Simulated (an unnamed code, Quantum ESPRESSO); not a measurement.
# Band offsets of the InAs/MgSe(110) superlattice, 5 + 5 layers, a = 5.968 Å, part 2 of 7

How do the band edges meet in the InAs/MgSe(110) superlattice, 5 + 5 layers, a = 5.968 Å?

Quantum ESPRESSO 7.5; plane-wave DFT, LDA, GBRV ultrasoft pseudopotentials; cross-check by the unnamed code with PAW datasets.

So far. Step 3 (Self-consistent run of bulk InAs): The run needed 8 iterations to bring the estimated error under 1e-07 Ry.

### Step 4. Band structure of bulk InAs

The density is frozen and the levels are solved along a path.

Contents of a.bands.in:

```
&control
  prefix = 'a.bands'
  outdir = './out'
  pseudo_dir = './pseudo'
  calculation = 'bands'
/
&system
  ibrav = 0
  nat = 4
  ntyp = 2
  ecutwfc = 40
  ecutrho = 200
  occupations = 'smearing'
  smearing = 'fd'
  degauss = 0.002
  nbnd = 26
/
&electrons
  conv_thr = 1e-07
  mixing_beta = 0.5
  electron_maxstep = 120
/
ATOMIC_SPECIES
  In  114.8180  in_lda_v1.4.uspp.F.UPF
  As  74.9216  as_lda_v1.uspp.F.UPF
CELL_PARAMETERS angstrom
  5.96800000000000 0.00000000000000 0.00000000000000
  0.00000000000000 4.22001327012132 0.00000000000000
  0.00000000000000 0.00000000000000 4.22001327012132
ATOMIC_POSITIONS crystal
  In  0.000000000000 0.000000000000 0.000000000000
  As  0.250000000000 0.500000000000 0.000000000000
  In  0.500000000000 0.500000000000 0.500000000000
  As  0.750000000000 0.000000000000 0.500000000000
K_POINTS crystal_b
6
  0.0000000000 0.0000000000 0.0000000000 20
  1.0000000000 0.0000000000 0.0000000000 1
  0.0000000000 0.0000000000 0.0000000000 20
  0.5000000000 0.0000000000 0.5000000000 1
  0.0000000000 0.0000000000 0.0000000000 20
  0.0000000000 0.5000000000 0.5000000000 1
```

The run is started by

```bash
$ cp -r out/a.save out/a.bands.save
$ cp out/a.xml out/a.bands.xml
$ OMP_NUM_THREADS=1 mpirun -n 4 pw.x -nk 4 -in a.bands.in > a.bands.out
```

What it wrote:

```text
[banner, memory and clock lines left out]
Program PWSCF v.7.5 starts

          URL

     Atomic positions and unit cell read from directory:
     ./out/a.bands.save/

     Found identity + (  0.5000 -0.5000 -0.5000) symmetry
     This is a supercell, fractional translations are disabled
     Message from routine setup:
     using ibrav=0 with symmetry is DISCOURAGED, use correct ibrav instead

     G-vector sticks info

     bravais-lattice index     =            0
     lattice parameter (alat)  =      11.2779  a.u.
     unit-cell volume          =     717.2211 (a.u.)^3
     number of atoms/cell      =            4
     number of atomic types    =            2
     number of electrons       =        36.00
     number of Kohn-Sham states=           26
     kinetic-energy cutoff     =      40.0000  Ry
     charge density cutoff     =     200.0000  Ry
     Exchange-correlation= SLA  PZ   NOGX NOGC
                           (   1   1   0   0   0   0   0)

     celldm(1)=  11.277886  celldm(2)=   0.000000  celldm(3)=   0.000000
     celldm(4)=   0.000000  celldm(5)=   0.000000  celldm(6)=   0.000000

     crystal axes: (cart. coord. in units of alat)
               a(1) = (   1.000000   0.000000   0.000000 )
               a(2) = (   0.000000   0.707107   0.000000 )
               a(3) = (   0.000000   0.000000   0.707107 )

     reciprocal axes: (cart. coord. in units 2 pi/alat)
               b(1) = (  1.000000  0.000000  0.000000 )
               b(2) = (  0.000000  1.414214  0.000000 )
               b(3) = (  0.000000  0.000000  1.414214 )

     PseudoPot. # 1 for In read from file:
     ./pseudo/in_lda_v1.4.uspp.F.UPF
     Pseudo is Ultrasoft + core correction, Zval = 13.0
     Generated by new atomic code, or converted to UPF format
     Using radial grid of  889 points,  6 beta functions with:
                l(1) =   0
                l(2) =   0
                l(3) =   1
                l(4) =   1
                l(5) =   2
                l(6) =   2
     Q(r) pseudized with  6 coefficients,  rinner =    1.400   1.400   1.400
                                                       1.400   1.400

     PseudoPot. # 2 for As read from file:
     ./pseudo/as_lda_v1.uspp.F.UPF
     Pseudo is Ultrasoft + core correction, Zval =  5.0
     Generated by new atomic code, or converted to UPF format
     Using radial grid of  875 points,  6 beta functions with:
                l(1) =   0
                l(2) =   0
                l(3) =   1
                l(4) =   1
                l(5) =   2
                l(6) =   2
     Q(r) pseudized with  8 coefficients,  rinner =    1.300   1.300   1.300
                                                       1.300   1.300

     atomic species   valence    mass     pseudopotential
     In               13.00   114.81800     In( 1.00)
     As                5.00    74.92160     As( 1.00)

      8 Sym. Ops. (no inversion) found

   Cartesian axes

     site n.     atom                  positions (alat units)
         1        In     tau(   1) = (   0.0000000   0.0000000   0.0000000  )
         2        As     tau(   2) = (   0.2500000   0.3535534   0.0000000  )
         3        In     tau(   3) = (   0.5000000   0.3535534   0.3535534  )
         4        As     tau(   4) = (   0.7500000   0.0000000   0.3535534  )

     number of k points=    63  Fermi-Dirac smearing, width (Ry)=  0.0020
                       cart. coord. in units 2pi/alat
        k(    1) = (   0.0000000   0.0000000   0.0000000), wk =   0.0317460
        k(    2) = (   0.0500000   0.0000000   0.0000000), wk =   0.0317460
        k(    3) = (   0.1000000   0.0000000   0.0000000), wk =   0.0317460
        k(    4) = (   0.1500000   0.0000000   0.0000000), wk =   0.0317460
        k(    5) = (   0.2000000   0.0000000   0.0000000), wk =   0.0317460
        k(    6) = (   0.2500000   0.0000000   0.0000000), wk =   0.0317460
        k(    7) = (   0.3000000   0.0000000   0.0000000), wk =   0.0317460
        k(    8) = (   0.3500000   0.0000000   0.0000000), wk =   0.0317460
        k(    9) = (   0.4000000   0.0000000   0.0000000), wk =   0.0317460
        k(   10) = (   0.4500000   0.0000000   0.0000000), wk =   0.0317460
        k(   11) = (   0.5000000   0.0000000   0.0000000), wk =   0.0317460
        k(   12) = (   0.5500000   0.0000000   0.0000000), wk =   0.0317460
        k(   13) = (   0.6000000   0.0000000   0.0000000), wk =   0.0317460
        k(   14) = (   0.6500000   0.0000000   0.0000000), wk =   0.0317460
        k(   15) = (   0.7000000   0.0000000   0.0000000), wk =   0.0317460
        k(   16) = (   0.7500000   0.0000000   0.0000000), wk =   0.0317460
        k(   17) = (   0.8000000   0.0000000   0.0000000), wk =   0.0317460
        k(   18) = (   0.8500000   0.0000000   0.0000000), wk =   0.0317460
        k(   19) = (   0.9000000   0.0000000   0.0000000), wk =   0.0317460
        k(   20) = (   0.9500000   0.0000000   0.0000000), wk =   0.0317460
        k(   21) = (   1.0000000   0.0000000   0.0000000), wk =   0.0317460
        k(   22) = (   0.0000000   0.0000000   0.0000000), wk =   0.0317460
        k(   23) = (   0.0250000   0.0000000   0.0353553), wk =   0.0317460
        k(   24) = (   0.0500000   0.0000000   0.0707107), wk =   0.0317460
        k(   25) = (   0.0750000   0.0000000   0.1060660), wk =   0.0317460
        k(   26) = (   0.1000000   0.0000000   0.1414214), wk =   0.0317460
        k(   27) = (   0.1250000   0.0000000   0.1767767), wk =   0.0317460
        k(   28) = (   0.1500000   0.0000000   0.2121320), wk =   0.0317460
        k(   29) = (   0.1750000   0.0000000   0.2474874), wk =   0.0317460
        k(   30) = (   0.2000000   0.0000000   0.2828427), wk =   0.0317460
        k(   31) = (   0.2250000   0.0000000   0.3181981), wk =   0.0317460
        k(   32) = (   0.2500000   0.0000000   0.3535534), wk =   0.0317460
        k(   33) = (   0.2750000   0.0000000   0.3889087), wk =   0.0317460
        k(   34) = (   0.3000000   0.0000000   0.4242641), wk =   0.0317460
        k(   35) = (   0.3250000   0.0000000   0.4596194), wk =   0.0317460
        k(   36) = (   0.3500000   0.0000000   0.4949747), wk =   0.0317460
        k(   37) = (   0.3750000   0.0000000   0.5303301), wk =   0.0317460
        k(   38) = (   0.4000000   0.0000000   0.5656854), wk =   0.0317460
        k(   39) = (   0.4250000   0.0000000   0.6010408), wk =   0.0317460
        k(   40) = (   0.4500000   0.0000000   0.6363961), wk =   0.0317460
        k(   41) = (   0.4750000   0.0000000   0.6717514), wk =   0.0317460
        k(   42) = (   0.5000000   0.0000000   0.7071068), wk =   0.0317460
        k(   43) = (   0.0000000   0.0000000   0.0000000), wk =   0.0317460
[...]
13.2901  13.6727

          k = 0.4000 0.0000 0.5657 (  3036 PWs)   bands (ev):

    -7.7548  -7.7391  -7.5635  -7.5634  -7.5590  -7.5552  -7.4486  -7.4449
    -7.4446  -7.4416  -4.0123  -3.7437   0.8461   1.1827   5.0613   5.5673
     5.8274   5.8277   7.7348   8.4171  11.0979  11.4811  11.4812  11.8230
    13.4186  13.7766

          k = 0.4250 0.0000 0.6010 (  3050 PWs)   bands (ev):

    -7.7535  -7.7446  -7.5626  -7.5626  -7.5601  -7.5578  -7.4461  -7.4441
    -7.4439  -7.4420  -3.9186  -3.7616   0.8057   0.9995   5.3065   5.6438
     5.7938   5.7941   7.7088   8.1560  11.2148  11.4701  11.4702  11.6644
    13.4924  13.7559

          k = 0.4500 0.0000 0.6364 (  3042 PWs)   bands (ev):

    -7.7525  -7.7486  -7.5619  -7.5618  -7.5608  -7.5597  -7.4443  -7.4433
    -7.4431  -7.4422  -3.8463  -3.7744   0.7753   0.8631   5.5266   5.7018
     5.7696   5.7699   7.6900   7.9171  11.3313  11.4605  11.4606  11.5476
    13.5299  13.6694

          k = 0.4750 0.0000 0.6718 (  3048 PWs)   bands (ev):

    -7.7520  -7.7511  -7.5616  -7.5615  -7.5612  -7.5609  -7.4432  -7.4428
    -7.4427  -7.4423  -3.8005  -3.7822   0.7564   0.7787   5.6886   5.7381
     5.7550   5.7553   7.6785   7.7412  11.4189  11.4540  11.4541  11.4760
    13.5464  13.5850

          k = 0.5000 0.0000 0.7071 (  3076 PWs)   bands (ev):

    -7.7520  -7.7519  -7.5618  -7.5617  -7.5615  -7.5615  -7.4430  -7.4428
    -7.4427  -7.4425  -3.7848  -3.7848   0.7500   0.7501   5.7501   5.7501
     5.7503   5.7504   7.6747   7.6747  11.4517  11.4518  11.4518  11.4519
    13.5510  13.5510

          k = 0.0000 0.0000 0.0000 (  2995 PWs)   bands (ev):

    -7.8171  -7.5975  -7.5975  -7.5974  -7.5024  -7.5024  -7.4997  -7.4518
    -7.4515  -7.4253  -5.4001  -3.1959   0.6976   4.3246   4.3246   6.5621
     6.8184   6.8189   6.8189   8.1717   8.7656  10.6461  10.6461  10.6462
    14.2376  16.0420

          k = 0.0000 0.0354 0.0354 (  3019 PWs)   bands (ev):

    -7.8168  -7.5994  -7.5970  -7.5969  -7.5039  -7.5035  -7.4984  -7.4518
    -7.4515  -7.4258  -5.3905  -3.1944   0.7009   4.3057   4.3060   6.2853
     6.7896   6.7902   7.0957   8.2161   8.8065  10.6064  10.6841  10.6842
    14.2976  15.8943

          k = 0.0000 0.0707 0.0707 (  3029 PWs)   bands (ev):

    -7.8153  -7.6048  -7.5953  -7.5951  -7.5060  -7.5057  -7.4957  -7.4528
    -7.4510  -7.4267  -5.3618  -3.1900   0.7104   4.2518   4.2535   5.9126
     6.7070   6.7076   7.4676   8.3461   8.9263  10.4952  10.7945  10.7946
    14.4681  15.6277

          k = 0.0000 0.1061 0.1061 (  3037 PWs)   bands (ev):

    -7.8126  -7.6135  -7.5927  -7.5926  -7.5099  -7.5073  -7.4924  -7.4540
    -7.4502  -7.4280  -5.3144  -3.1829   0.7254   4.1709   4.1759   5.5355
     6.5800   6.5805   7.8407   8.5530   9.1170  10.3310  10.9678  10.9679
    14.7182  15.2907

          k = 0.0000 0.1414 0.1414 (  3049 PWs)   bands (ev):

    -7.8091  -7.6251  -7.5894  -7.5892  -7.5147  -7.5086  -7.4889  -7.4557
    -7.4494  -7.4297  -5.2489  -3.1741   0.7449   4.0731   4.0841   5.1597
     6.4201   6.4206   8.2051   8.8257   9.3675  10.1343  11.1922  11.1923
    14.7621  14.8095

          k = 0.0000 0.1768 0.1768 (  3057 PWs)   bands (ev):

    -7.8051  -7.6390  -7.5847  -7.5846  -7.5203  -7.5096  -7.4852  -7.4578
    -7.4481  -7.4322  -5.1660  -3.1642   0.7672   3.9694   3.9891   4.7865
     6.2389   6.2393   8.5524   9.1530   9.6654   9.9215  11.4566  11.4567
    14.2065  14.4394

          k = 0.0000 0.2121 0.2121 (  3053 PWs)   bands (ev):

    -7.8011  -7.6545  -7.5792  -7.5791  -7.5261  -7.5104  -7.4814  -7.4600
    -7.4464  -7.4348  -5.0667  -3.1543   0.7902   3.8697   3.8999   4.4167
     6.0456   6.0461   8.8720   9.5249   9.7048   9.9974  11.7514  11.7515
    13.6438  14.0738

          k = 0.0000 0.2475 0.2475 (  3047 PWs)   bands (ev):

    -7.7972  -7.6710  -7.5729  -7.5728  -7.5315  -7.5110  -7.4778  -7.4630
    -7.4446  -7.4374  -4.9521  -3.1453   0.8117   3.7826   3.8237   4.0510
     5.8478   5.8483   9.1491   9.4924   9.9321  10.3468  12.0693  12.0694
    13.0872  13.6512

          k = 0.0000 0.2828 0.2828 (  3067 PWs)   bands (ev):

    -7.7941  -7.6882  -7.5662  -7.5661  -7.5360  -7.5116  -7.4747  -7.4664
    -7.4430  -7.4398  -4.8232  -3.1381   0.8294   3.6899   3.7151   3.7657
     5.6512   5.6516   9.2880   9.3684  10.3629  10.6876  12.4048  12.4049
    12.5494  13.2518

          k = 0.0000 0.3182 0.3182 (  3063 PWs)   bands (ev):

    -7.7921  -7.7054  -7.5588  -7.5587  -7.5390  -7.5117  -7.4725  -7.4698
    -7.4419  -7.4411  -4.6816  -3.1335   0.8409   3.3345   3.6724   3.7296
     5.4601   5.4606   9.0995   9.5094  10.7886  10.9674  12.0596  12.7537
    12.7538  12.9362

          k = 0.0000 0.3536 0.3536 (  3063 PWs)   bands (ev):

    -7.7913  -7.7224  -7.5514  -7.5513  -7.5399  -7.5117  -7.4737  -7.4715
    -7.4426  -7.4390  -4.5288  -3.1319   0.8450   2.9858   3.6577   3.7173
     5.2779   5.2783   8.9260   9.5679  11.0424  11.0853  11.7843  12.8062
    13.1128  13.1130

          k = 0.0000 0.3889 0.3889 (  3071 PWs)   bands (ev):

    -7.7922  -7.7387  -7.5439  -7.5438  -7.5390  -7.5117  -7.4776  -7.4724
    -7.4419  -7.4368  -4.3669  -3.1335   0.8410   2.6459   3.6723   3.7296
     5.1071   5.1076   8.7699   9.5503  10.7886  10.9673  12.0595  12.9362
    13.4798  13.4800

          k = 0.0000 0.4243 0.4243 (  3079 PWs)   bands (ev):

    -7.7942  -7.7539  -7.5368  -7.5367  -7.5359  -7.5115  -7.4816  -7.4746
    -7.4400  -7.4348  -4.1981  -3.1381   0.8294   2.3168   3.7149   3.7657
     4.9499   4.9504   8.6322   9.4754  10.3630  10.6876  12.5493  13.2519
    13.8523  13.8525

          k = 0.0000 0.4596 0.4596 (  3080 PWs)   bands (ev):

    -7.7972  -7.7682  -7.5314  -7.5298  -7.5297  -7.5110  -7.4852  -7.4776
    -7.4375  -7.4330  -4.0256  -3.1453   0.8119   2.0019   3.7824   3.8237
     4.8079   4.8084   8.5137   9.3656   9.9322  10.3467  13.0871  13.6513
    14.1672  14.2279

          k = 0.0000 0.4950 0.4950 (  3086 PWs)   bands (ev):

    -7.8012  -7.7807  -7.5260  -7.5232  -7.5231  -7.5104  -7.4886  -7.4813
    -7.4350  -7.4312  -3.8533  -3.1543   0.7903   1.7053   3.8694   3.8999
     4.6825   4.6829   8.4142   9.2406   9.5250   9.9973  13.6437  14.0803
    14.4975  14.6037

          k = 0.0000 0.5303 0.5303 (  3078 PWs)   bands (ev):

    -7.8052  -7.7916  -7.5203  -7.5172  -7.5171  -7.5096  -7.4916  -7.4851
    -7.4324  -7.4296  -3.6863  -3.1642   0.7673   1.4323   3.9691   3.9891
     4.5747   4.5751   8.3336   9.1151   9.1531   9.6654  14.2064  14.5103
    14.8461  14.9748

          k = 0.0000 0.5657 0.5657 (  3078 PWs)   bands (ev):

    -7.8092  -7.8008  -7.5146  -7.5121  -7.5120  -7.5085  -7.4942  -7.4888
    -7.4299  -7.4283  -3.5310  -3.1741   0.7451   1.1896   4.0728   4.0842
     4.4854   4.4858   8.2710   8.8258   8.9997   9.3675  14.7620  14.9220
    15.1931  15.3337

          k = 0.0000 0.6010 0.6010 (  3090 PWs)   bands (ev):

    -7.8127  -7.8080  -7.5098  -7.5080  -7.5079  -7.5072  -7.4966  -7.4923
    -7.4282  -7.4272  -3.3954  -3.1830   0.7256   0.9857   4.1705   4.1759
     4.4152   4.4157   8.2252   8.5531   8.9021   9.1170  15.2906  15.2992
    15.5164  15.6672

          k = 0.0000 0.6364 0.6364 (  3102 PWs)   bands (ev):

    -7.8154  -7.8132  -7.5059  -7.5057  -7.5052  -7.5050  -7.4984  -7.4955
    -7.4270  -7.4264  -3.2887  -3.1900   0.7106   0.8299   4.2515   4.2535
     4.3648   4.3652   8.1946   8.3462   8.8279   8.9264  15.6279  15.7566
    15.7884  15.9523

          k = 0.0000 0.6718 0.6718 (  3092 PWs)   bands (ev):

    -7.8169  -7.8162  -7.5039  -7.5035  -7.5033  -7.5031  -7.4994  -7.4982
    -7.4261  -7.4258  -3.2199  -3.1945   0.7011   0.7315   4.3053   4.3060
     4.3343   4.3348   8.1773   8.2162   8.7815   8.8066  15.8945  15.9751
    16.0976  16.1531

          k = 0.0000 0.7071 0.7071 (  3048 PWs)   bands (ev):

    -7.8172  -7.8172  -7.5025  -7.5024  -7.5024  -7.5021  -7.4996  -7.4994
    -7.4256  -7.4254  -3.1960  -3.1960   0.6978   0.6979   4.3242   4.3242
     4.3246   4.3247   8.1718   8.1718   8.7656   8.7657  16.0424  16.0424
    16.2271  16.2272

     XML data file, pseudopotentials, collected wavefunctions

```

Numbers from this step:

| Property | Result |
| --- | --- |
| valence top, on the run's zero | 6.819 eV |
| conduction bottom, on the run's zero | 6.819 eV |

Band numbers count within the set of bands kept for display; the cell holds two formula units, so the X point along 001 folds onto the zone centre. The electronic bands at the labelled points (eV, zero at the Fermi level; # counts the bands kept):

| point | #3 | #4 | #5 | #6 | #7 | #8 | #9 | #10 |
| --- | --- | --- | --- | --- | --- | --- | --- | --- |
| L | -1.09 | -1.09 | -1.09 | -1.09 | 0.83 | 0.83 | 4.61 | 4.61 |
| halfway | -2.96 | -1.91 | -0.65 | -0.65 | 1.14 | 2.14 | 4.19 | 4.56 |
| Γ | -2.52 | -0.28 | -0.03 | -0.03 | -0.03 | 1.33 | 1.92 | 3.80 |
| halfway | -3.19 | -3.13 | -1.57 | -1.57 | 2.08 | 2.72 | 4.20 | 4.24 |
| X | -2.52 | -2.52 | -2.52 | -2.52 | 1.33 | 1.33 | 1.92 | 1.92 |

By band count these two levels touch or overlap: there is no gap, and they are no band edges.

### Step 5. Electrostatic potential of bulk InAs

plot_num = 11 writes the bare and Hartree potential, whose mean serves as the common reference.

Contents of a.pot.in:

```
&inputpp
  prefix = 'a'
  outdir = './out'
  filplot = 'a.pot.dat'
  plot_num = 11
/
```

The run is started by

```bash
$ OMP_NUM_THREADS=1 mpirun -n 4 pp.x -in a.pot.in > a.pot.out
```

What it wrote:

```text
[banner, memory and clock lines left out]
Program POST-PROC v.7.5 starts

          URL

     ./out/a.save/

     IMPORTANT: XC functional enforced from input :
     Exchange-correlation= PZ
                           (   1   1   0   0   0   0   0)
     Any further DFT definition will be discarded
     Please, verify this is what you really want

     Calling punch_plot, plot_num =  11
     Writing data to file  a.pot.dat
     Message from routine chdens:
     namelist plot not found or invalid, exiting
```

Electrostatic potential energy of an electron; zero at the Fermi level. The potential energy, planar mean by z:

```csv
z (Å),"potential energy, planar mean (eV)"
0.00,6.68
0.12,6.04
0.23,4.26
0.47,-0.645
0.59,-2.00
0.70,-1.80
0.82,-0.724
0.94,0.0968
1.17,0.0968
1.29,-0.724
1.41,-1.80
1.52,-2.00
1.64,-0.645
1.88,4.26
1.99,6.04
2.11,6.68
2.23,6.04
2.46,1.75
2.58,-0.645
2.70,-2.00
2.81,-1.80
2.93,-0.724
3.17,0.378
3.28,0.0968
3.40,-0.724
3.52,-1.80
3.63,-2.00
3.87,1.75
3.99,4.26
4.10,6.04
```

### Step 6. Macroscopic average of bulk InAs

A running mean over one period damps the atomic wiggles and leaves the mean of this pseudopotential's potential.

Contents of a.avg.in:

```
1
a.pot.dat
1.0
40
3
7.9746693228
```

The run is started by

```bash
$ OMP_NUM_THREADS=1 average.x < a.avg.in > a.avg.out
```

What it wrote:

```text
[banner, memory and clock lines left out]
Program AVERAGE v.7.5 starts

          URL

     Reading header from file  a.pot.dat
     Reading data from file  a.pot.dat
     Output written to file avg.dat

[...]
```

This step gave:

- average.x's running mean over the crystal, on the run's own zero: 8.012 eV
- mean potential by an exact Fourier window over the crystal, on the run's own zero: 8.012 eV

Electrostatic potential energy of an electron; zero at the Fermi level; window 4.2200 Å. The potential energy, running mean stays at 1.17 eV for z from 0 to 4.11 Å.

[end of part 2 of 7]

[Logs are printed without paths, hosts, clocks, repeated set-up lines and the standing remarks that a program may print on its own settings, such as how far it seeks lower states.]

[Hosts, paths, dates, database ids (printed as entryN), source tags and the programs' standing remarks are cut or masked in the printed files.]

[Maps of the electrostatic potential energy from the unnamed code leave out the sawtooth potential of an applied field or a dipole correction, so their vacuum need not be flat; planar profiles and work functions include it.]
